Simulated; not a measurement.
# What Rb3Sb (model cell, started as anti-ReO3 type) distorts into, part 2 of 3

Which phase does Rb3Sb (model cell, started as anti-ReO3 type) fall into along its unstable mode, and how much energy does it gain?

DFT PBEsol, scalar-relativistic, plane waves, PAW; PAW set soft_1.

So far, highest frequency on the path or at a solved wavevector (cm⁻¹): step 2 (the dispersion) 104. Also lowest frequency on the path (cm⁻¹): step 2 -12.0.

The structure was built from a prototype and need not be the compound's stable phase.

## (4) The mode frozen in, largest atomic shift 0.45 Å

The atoms are moved along the unstable eigenvector, the largest shift by 0.45 Å, with the cell fixed.

input.yaml

```yaml
crystal:
  lattice:
    - [7.1098510963, 7.1098510963, 0.0]
    - [7.1098510963, 0.0, 7.1098510963]
    - [7.1098510963, 0.0, -7.1098510963]
  atoms:
    - { symbol: Sb, position: [0.0, 0.0, 0.0] }
    - { symbol: Sb, position: [0.0, 0.5, 0.5] }
    - { symbol: Rb, position: [0.0, 0.25, 0.25] }
    - { symbol: Rb, position: [0.0, 0.75, 0.75] }
    - { symbol: Rb, position: [0.5, 0.7183537676, 0.7816462324] }
    - { symbol: Rb, position: [0.5, 0.2816462324, 0.2183537676] }
    - { symbol: Rb, position: [0.0632924648, 0.2183537676, 0.7183537676] }
    - { symbol: Rb, position: [-0.0632924648, 0.7816462324, 0.2816462324] }
kpoints:
  mp_grid: { grid: [6, 6, 6] }
hamiltonian:
  xc: pbesol
  pseudopotentials: { kind: paw, paw: { folder: soft_1 }, xc_functional: pbe }
scf:
  occupations: { method: methfessel_paxton, width: 0.2 }
output:
  forces: true
  stress: true
  eigenvalues: true
```

Command:

```sh
$ dft run input.yaml --threads 4 --pin off --max-ram 10240MiB --backend cpu --events-out ev --progress --plain --runs-dir out
```

Numbers of over 12 decimals in the logs are rounded to 6 here.

The log of the run:

```text
[...]
Crystal: 8 atoms, lattice volume = 718.806 Å³
Basis set: ecut = 420 eV, 14163 PW (Γ), exchange–correlation on 144×144×144 points (8 copies of the dense FFT grid, shifted against one another)
Bands: 51, of which v1, the nominal top of the filled ones, is band 42 counted from 1 (41 counted from 0)
Symmetry: 16 space group operations
[...]
k-points: 30 of 216
[...]
k-point 0: bands = [... 38 lower, 0.5321, 1.1598, 1.3520, 1.3520, 1.3864, 2.9248, 3.1300, 3.1625, ... 5 higher]
  k-point 1: bands = [... 38 lower, 0.5735, 1.0369, 1.2756, 1.2957, 1.5439, 2.7318, 3.1628, 3.1809, ... 5 higher]
  k-point 2: bands = [... 38 lower, 0.6935, 0.8892, 1.0919, 1.1051, 1.8510, 2.4879, 3.2228, 3.2310, ... 5 higher]
  k-point 29: bands = [... 38 lower, 0.5309, 1.2898, 1.2985, 1.2985, 2.0519, 2.4439, 2.4512, 3.1819, ... 5 higher]
[key lines of the parts left out:]
SCF converged after 8 iterations
Free energy (F): -32119.946281 eV
Fermi energy:    1.440077 eV
P = ⅓ Tr σ = -0.1088 GPa (-1.088 kbar)
```

It took 22 s on 4 threads of Arm Neoverse V1, shared host; peak memory 1.7 GiB.

This step gave:

```yaml
pressure: -0.1088 GPa
energy_from_the_undistorted_cell: -1.319 meV/atom
```

The energy, extrapolated to zero smearing, is -1.32 meV/atom against the undistorted cell.

The run ends at a pressure of -0.11 GPa, with forces up to 0.0036 eV/Å.

## (5) Energy along the mode, all amplitudes (two of the runs are shown above)

An imaginary frequency means negative curvature, so the energy should fall and then rise again as anharmonic terms take over.

Numbers from this step:

```yaml
depth_at_the_lowest_point_sampled: 1.319 meV/atom
largest_atomic_shift_at_that_point: 0.45 Å
```

Energy from the parent against largest atomic shift:

| largest atomic shift (Å) | energy from the parent (meV/atom) |
| --- | --- |
| 0.000 | 0 |
| 0.040 | -0.018 |
| 0.080 | -0.07 |
| 0.140 | -0.209 |
| 0.220 | -0.484 |
| 0.320 | -0.897 |
| 0.450 | -1.32 |
| 0.600 | -1.11 |

Displacement at unit largest shift by atom:

| atom | x (Å) | y (Å) | z (Å) | size |
| --- | --- | --- | --- | --- |
| Sb1 | 0.00 | 0.00 | 0.00 | 0.00 |
| Sb2 | 0.00 | 0.00 | 0.00 | 0.00 |
| Rb3 | 0.00 | 0.00 | 0.00 | 0.00 |
| Rb4 | 0.00 | 0.00 | 0.00 | 0.00 |
| Rb5 | 0.00 | 0.00 | -1.00 | 1.00 |
| Rb6 | 0.00 | 0.00 | 1.00 | 1.00 |
| Rb7 | 0.00 | 1.00 | 0.00 | 1.00 |
| Rb8 | 0.00 | -1.00 | 0.00 | 1.00 |

The lowest of the steps tried is at 0.45 Å, 1.32 meV/atom below the parent; the bottom of the well need not coincide with a step.

## (6) Relaxation from the frozen mode

Starting from the lowest point found, all atoms and the cell are let go, so that strain and other modes of the same symmetry can join in.

Edit input.yaml of step 4 so:

```diff
@@ -25 +25,6 @@
   eigenvalues: true
+relax:
+  adjacent_minimum: "off"
+  f_tol: 0.002
+  max_steps: 120
+  cell: { stress_tol: 0.03 }
```

The log of the run:

```text
[...]
Crystal: 8 atoms, lattice volume = 718.806 Å³
Basis set: ecut = 420 eV, 14163 PW (Γ), exchange–correlation on 144×144×144 points (8 copies of the dense FFT grid, shifted against one another)
Bands: 51, of which v1, the nominal top of the filled ones, is band 42 counted from 1 (41 counted from 0)
Symmetry: 16 space group operations
[...]
k-points: 30 of 216
[...]
SCF iter   1: F=—  HF=-32121.914452 eV  |F-HF|=—  |Δ(HF+E_count)|=         —  Δρ=1.90e-2  dr2=4.74e0  ethr=3.10e-3  ⟨swp⟩=9.3  Hψ=7115  notcnv=0
[...]
SCF iter   8: F=-32119.946281 eV  HF=-32119.946281 eV  |F-HF|=3.78e-8  |Δ(HF+E_count)|=   1.38e-7  S|Δr|=    0.00e0  Δρ=1.38e-6  dr2=2.42e-8  ethr=1.19e-10  ⟨swp⟩=15.6  Hψ=9664  notcnv=0
SCF 1 converged in 8 iterations: F = -32119.946281 eV  dr2 = 2.42e-8
[...]
relax step   1: F+E_penalty+E_count = -32119.94628090 eV  Δ(F+E_penalty+E_count) = +0.000e0 eV  max|allowed force component| = 3.587e-3 eV/Å  Δτ_max = 0.0000 Å  P = -0.109 GPa  Ω = 718.806 Å³  (8 SCF iters, dr2 threshold 1.00e-7 eV, accepted)
Crystal: 8 atoms, lattice volume = 714.318 Å³
Basis set: ecut = 420 eV, 13899 PW (Γ), exchange–correlation on 144×144×144 points (8 copies of the dense FFT grid, shifted against one another)
[...]
SCF iter   5: F=-32119.949988 eV  HF=-32119.949988 eV  |F-HF|=6.11e-10  |Δ(HF+E_count)|=   3.40e-8  S|Δr|=    0.00e0  Δρ=1.25e-6  dr2=1.34e-8  ethr=6.49e-11  ⟨swp⟩=9.3  Hψ=8079  notcnv=0
SCF 2 converged in 5 iterations: F = -32119.949988 eV  dr2 = 1.34e-8
relax step   2: F+E_penalty+E_count = -32119.94998833 eV  Δ(F+E_penalty+E_count) = -3.707e-3 eV  max|allowed force component| = 6.700e-3 eV/Å  Δτ_max = 0.0143 Å  P = -0.080 GPa  Ω = 714.318 Å³  energy of the carried Pulay correction = +3.971e-5 eV  (5 SCF iters, dr2 threshold 5.45e-8 eV, accepted)
Crystal: 8 atoms, lattice volume = 689.152 Å³
Basis set: ecut = 420 eV, 13483 PW (Γ), exchange–correlation on 144×144×144 points (8 copies of the dense FFT grid, shifted against one another)
[...]
SCF iter   7: F=-32119.966305 eV  HF=-32119.966305 eV  |F-HF|=2.34e-9  |Δ(HF+E_count)|=   1.21e-8  S|Δr|=    0.00e0  Δρ=6.66e-7  dr2=3.68e-9  ethr=3.68e-11  ⟨swp⟩=10.5  Hψ=8404  notcnv=0
SCF 3 converged in 7 iterations: F = -32119.966305 eV  dr2 = 3.68e-9
relax step   3: F+E_penalty+E_count = -32119.96630498 eV  Δ(F+E_penalty+E_count) = -1.632e-2 eV  max|allowed force component| = 1.838e-2 eV/Å  Δτ_max = 0.1949 Å  P = +0.023 GPa  Ω = 689.152 Å³  energy of the carried Pulay correction = +2.671e-4 eV  (7 SCF iters, dr2 threshold 3.09e-8 eV, accepted)
[...]
relax step   4: F+E_penalty+E_count = -32119.97502677 eV  Δ(F+E_penalty+E_count) = -8.722e-3 eV  max|allowed force component| = 2.396e-3 eV/Å  Δτ_max = 0.1970 Å  P = -0.003 GPa  Ω = 675.616 Å³  energy of the carried Pulay correction = +3.928e-4 eV  (7 SCF iters, dr2 threshold 2.11e-8 eV, accepted)
[...]
relax step   5: F+E_penalty+E_count = -32119.97525387 eV  Δ(F+E_penalty+E_count) = -2.271e-4 eV  max|allowed force component| = 5.462e-3 eV/Å  Δτ_max = 0.0660 Å  P = -0.009 GPa  Ω = 670.035 Å³  energy of the carried Pulay correction = +4.453e-4 eV  (8 SCF iters, dr2 threshold 3.59e-10 eV, accepted)
[...]
relax step   6: F+E_penalty+E_count = -32119.97544107 eV  Δ(F+E_penalty+E_count) = -1.872e-4 eV  max|allowed force component| = 9.446e-4 eV/Å  Δτ_max = 0.0161 Å  P = +0.002 GPa  Ω = 670.481 Å³  energy of the carried Pulay correction = +4.411e-4 eV  (6 SCF iters, dr2 threshold 1.86e-9 eV, accepted)
[...]
relax step   7: F+E_penalty+E_count = -32119.97545744 eV  Δ(F+E_penalty+E_count) = -1.638e-5 eV  max|allowed force component| = 6.479e-5 eV/Å  Δτ_max = 0.0096 Å  P = +0.000 GPa  Ω = 671.517 Å³  energy of the carried Pulay correction = +4.313e-4 eV  (7 SCF iters, accepted)
[...]
SCF iter   6: F=-32119.975061 eV  HF=-32119.975061 eV  |F-HF|=7.28e-12  |Δ(HF+E_count)|=  1.46e-11  S|Δr|=    0.00e0  Δρ=1.69e-8  dr2=2.54e-12  ethr=1.00e-12  ⟨swp⟩=9.8  Hψ=8224  notcnv=0
SCF 8 converged in 6 iterations: F = -32119.975061 eV  dr2 = 2.54e-12
relax step   8: F+E_penalty+E_count = -32119.97506113 eV  Δ(F+E_penalty+E_count) = +3.963e-4 eV  max|allowed force component| = 7.204e-5 eV/Å  Δτ_max = 0.0000 Å  P = +0.000 GPa  Ω = 671.517 Å³  stress off target by 3.21e-4 GPa  SCF on the basis re-selected at this cell (its energy is not comparable with the rows above)  (6 SCF iters)
basis re-selected at this cell: Δ(F+E_penalty+E_count) = +3.963e-4 eV, ΔP = -0.000 GPa vs the last step (what re-selecting the basis moved, of the pressure what is left beyond the Pulay correction that the steps carried, after the strain that the cell walked since its last selection, with what the two solves' SCF thresholds leave and, on support functions, any second-order correction that the steps lacked; it is no m [...]
SCF converged after 6 iterations
[...]
Free energy (F): -32119.975061 eV
[...]
Internal energy: -32119.998709 eV  (E = F + TS)
E sigma→0 (E₀):  -32119.980973 eV
Entropy (-TS):   0.023648 eV (2.956 meV/atom)
Fermi energy:    1.678821 eV
[...]
--- Forces (eV/Å), atoms counted from 1 ---
  atom   1  Sb     0.00000000     0.00000000     0.00000000
  atom   2  Sb     0.00000000     0.00000000     0.00000000
  atom   3  Rb     0.00000000    -0.00000000    -0.00000000
  atom   4  Rb     0.00000000    -0.00000000     0.00000000
  atom   5  Rb     0.00000000     0.00000000     0.00007204
  atom   6  Rb     0.00000000     0.00000000    -0.00007204
  atom   7  Rb     0.00000000    -0.00007204     0.00000000
  atom   8  Rb     0.00000000     0.00007204     0.00000000
  max |Σ_I F_I| component: 8.67e-19 eV/Å
--- Stress (GPa, compression-positive) ---
        0.000321      -0.000000       0.000000
       -0.000000       0.000032       0.000000
        0.000000       0.000000       0.000032
  P = ⅓ Tr σ = 0.0001 GPa (0.001 kbar)
--- Band table (eV; the first three rows and the last of 30) ---
  k-point 0: bands = [... 38 lower, 0.8021, 1.3535, 1.5776, 1.5776, 1.6118, 3.1182, 3.3350, 3.3999, ... 5 higher]
  k-point 1: bands = [... 38 lower, 0.8351, 1.2431, 1.5034, 1.5221, 1.7723, 2.9379, 3.3916, 3.4256, ... 5 higher]
  k-point 2: bands = [... 38 lower, 0.9400, 1.1221, 1.3277, 1.3351, 2.0980, 2.7234, 3.4756, 3.4853, ... 5 higher]
  k-point 29: bands = [... 38 lower, 0.8003, 1.5225, 1.5225, 1.5380, 2.2656, 2.6049, 2.6586, 3.5544, ... 5 higher]
--- Relaxed structure (7 steps of the walk, 7 accepted, 1 SCFs on fresh bases) ---
  F+E_penalty+E_count = -32119.97506113 eV   max|allowed force component| = 7.204e-5 eV/Å   (the final SCF, on the basis selected at the relaxed cell)
  cell:  # Å, volume = 671.5173 Å³
    - [7.100967, 6.876301, 0]
    - [7.100967, 0, 6.876301]
    - [7.100967, 0, -6.876301]
  atoms:
    - { symbol: Sb, position: [0, 0, 0] }
    - { symbol: Sb, position: [0, 0.500000, 0.500000] }
    - { symbol: Rb, position: [0, 0.250000, 0.250000] }
    - { symbol: Rb, position: [0, 0.750000, 0.750000] }
    - { symbol: Rb, position: [0.5, 0.686963, 0.813037] }
    - { symbol: Rb, position: [0.5, 0.313037, 0.186963] }
    - { symbol: Rb, position: [0.126075, 0.186963, 0.686963] }
    - { symbol: Rb, position: [-0.126075, 0.813037, 0.313037] }
```

Run time: 2.7 min. Hardware: 4 threads; peak memory 1.7 GiB.

The steps of the relaxation:

| step | energy less that of the first step (eV) | largest force component (eV/Å) | pressure (GPa) | volume (Å³) |
| --- | --- | --- | --- | --- |
| 1 | 0.0000 | 0.0036 | -0.11 | 718.81 |
| 2 | -0.0037 | 0.0067 | -0.08 | 714.32 |
| 3 | -0.0200 | 0.0184 | 0.02 | 689.15 |
| 4 | -0.0287 | 0.0024 | 0.00 | 675.62 |
| 5 | -0.0290 | 0.0055 | -0.01 | 670.04 |
| 6 | -0.0292 | 0.0009 | 0.00 | 670.48 |
| 7 | -0.0292 | 0.0001 | 0.00 | 671.52 |
| 8* | -0.0288 | 0.0001 | 0.00 | 671.52 |

Relaxation steps marked * repeat the geometry before them on a plane-wave basis chosen anew for their cell, so energy and pressure can jump there.

Forces are held to the 16 operations that the run works with; a distortion that breaks them can't arise in this run.

| conventional cell, symmetrised | before | after | change |
| --- | --- | --- | --- |
| a (Å) | 10.055 | 9.725 | -3.3 % |
| b (Å) | 10.055 | 9.725 | -3.3 % |
| c (Å) | 14.220 | 14.202 | -0.1 % |
| volume (Å³/atom) | 89.85 | 83.94 | -6.6 % |

The atoms that moved most (Å, as changes of fractional coordinates times the final cell):

| atom | dx | dy | dz | length |
| --- | --- | --- | --- | --- |
| Rb6 | 0.000 | 0.000 | 0.432 | 0.432 |
| Rb5 | 0.000 | 0.000 | -0.432 | 0.432 |
| Rb8 | 0.000 | -0.432 | 0.000 | 0.432 |
| Rb7 | 0.000 | 0.432 | 0.000 | 0.432 |

The relaxed structure:

```cif
data_structure
_symmetry_space_group_name_H-M 'P 1'
_symmetry_Int_Tables_number 1
_cell_length_a 9.8847
_cell_length_b 9.8847
_cell_length_c 9.8847
_cell_angle_alpha 88.158
_cell_angle_beta 58.931
_cell_angle_gamma 58.931
_cell_volume 671.52
loop_
_atom_site_label
_atom_site_type_symbol
_atom_site_fract_x
_atom_site_fract_y
_atom_site_fract_z
_atom_site_occupancy
Sb1 Sb 0.00000 0.00000 0.00000 1
Sb2 Sb 0.00000 0.50000 0.50000 1
Rb3 Rb 0.00000 0.25000 0.25000 1
Rb4 Rb 0.00000 0.75000 0.75000 1
Rb5 Rb 0.50000 0.68696 0.81304 1
Rb6 Rb 0.50000 0.31304 0.18696 1
Rb7 Rb 0.12607 0.18696 0.68696 1
Rb8 Rb 0.87393 0.81304 0.31304 1
```

Numbers from this step:

```
pressure        : 1.28e-4 GPa
volume per atom : 83.94 Å³
```

The distorted start has space group I4/mcm; the relaxation ends in I4/mcm.

## (7) The new phase in its own primitive cell

The relaxed structure is symmetrised, reduced to its primitive cell and relaxed tightly, as its phonons need.

input.yaml, the sections that differ from step 6:

```yaml
crystal:
  lattice:
    - [-4.8622787853, 4.8622787853, 7.1009671087]
    - [4.8622787853, -4.8622787853, 7.1009671087]
    - [4.8622787853, 4.8622787853, -7.1009671087]
  atoms:
    - { symbol: Sb, position: [0.0, 0.0, 0.0] }
    - { symbol: Sb, position: [0.5, 0.5, 0.0] }
    - { symbol: Rb, position: [0.25, 0.25, 0.0] }
    - { symbol: Rb, position: [0.75, 0.75, 0.0] }
    - { symbol: Rb, position: [0.8130372922, 0.6869627078, 0.5] }
    - { symbol: Rb, position: [0.1869627078, 0.3130372922, 0.5] }
    - { symbol: Rb, position: [0.6869627078, 0.1869627078, 0.8739254157] }
    - { symbol: Rb, position: [0.3130372922, 0.8130372922, 0.1260745843] }
relax:
  adjacent_minimum: "off"
  f_tol: 0.001
  max_steps: 60
  cell: { stress_tol: 0.01 }
# kpoints, hamiltonian, scf, output: as in step 6
```

The log of the run:

```text
[...]
Crystal: 8 atoms, lattice volume = 671.517 Å³
Basis set: ecut = 420 eV, 13171 PW (Γ), exchange–correlation on 144×144×144 points (8 copies of the dense FFT grid, shifted against one another)
Bands: 51, of which v1, the nominal top of the filled ones, is band 42 counted from 1 (41 counted from 0)
Symmetry: 16 space group operations
[...]
k-points: 30 of 216
[...]
atoms:
    - { symbol: Sb, position: [0.0, 0.0, 0.0] }
    - { symbol: Sb, position: [0.5, 0.5, 0.0] }
    - { symbol: Rb, position: [0.25, 0.25, 0.0] }
    - { symbol: Rb, position: [0.75, 0.75, 0.0] }
    - { symbol: Rb, position: [0.813037292175, 0.686962707825, 0.5] }
    - { symbol: Rb, position: [0.186962707825, 0.313037, 0.5] }
    - { symbol: Rb, position: [0.686963, 0.186963, 0.873925] }
    - { symbol: Rb, position: [0.313037292175, 0.813037292175, 0.126075] }
[key lines of the parts left out:]
SCF converged after 7 iterations
Free energy (F): -32119.975061 eV
Fermi energy:    1.678821 eV
P = ⅓ Tr σ = 0.0001 GPa (0.001 kbar)
```

Wall time 45 s (4 threads); peak memory 1.6 GiB.

Little changed from the start: no atom moved by 0.005 Å and no cell edge by 0.1 %.

The largest force component left is 0.051 meV/Å and the pressure is 0.000 GPa, within the tolerances set. The cell now holds 83.94 Å³/atom.

[end of part 2 of 3]

[Logs are printed without paths, hosts, clocks, repeated set-up lines and the standing remarks that a program may print on its own settings, such as how far it seeks lower states.]

[Hosts, paths, dates, database ids (printed as entryN), source tags and the programs' standing remarks are cut or masked in the printed files.]
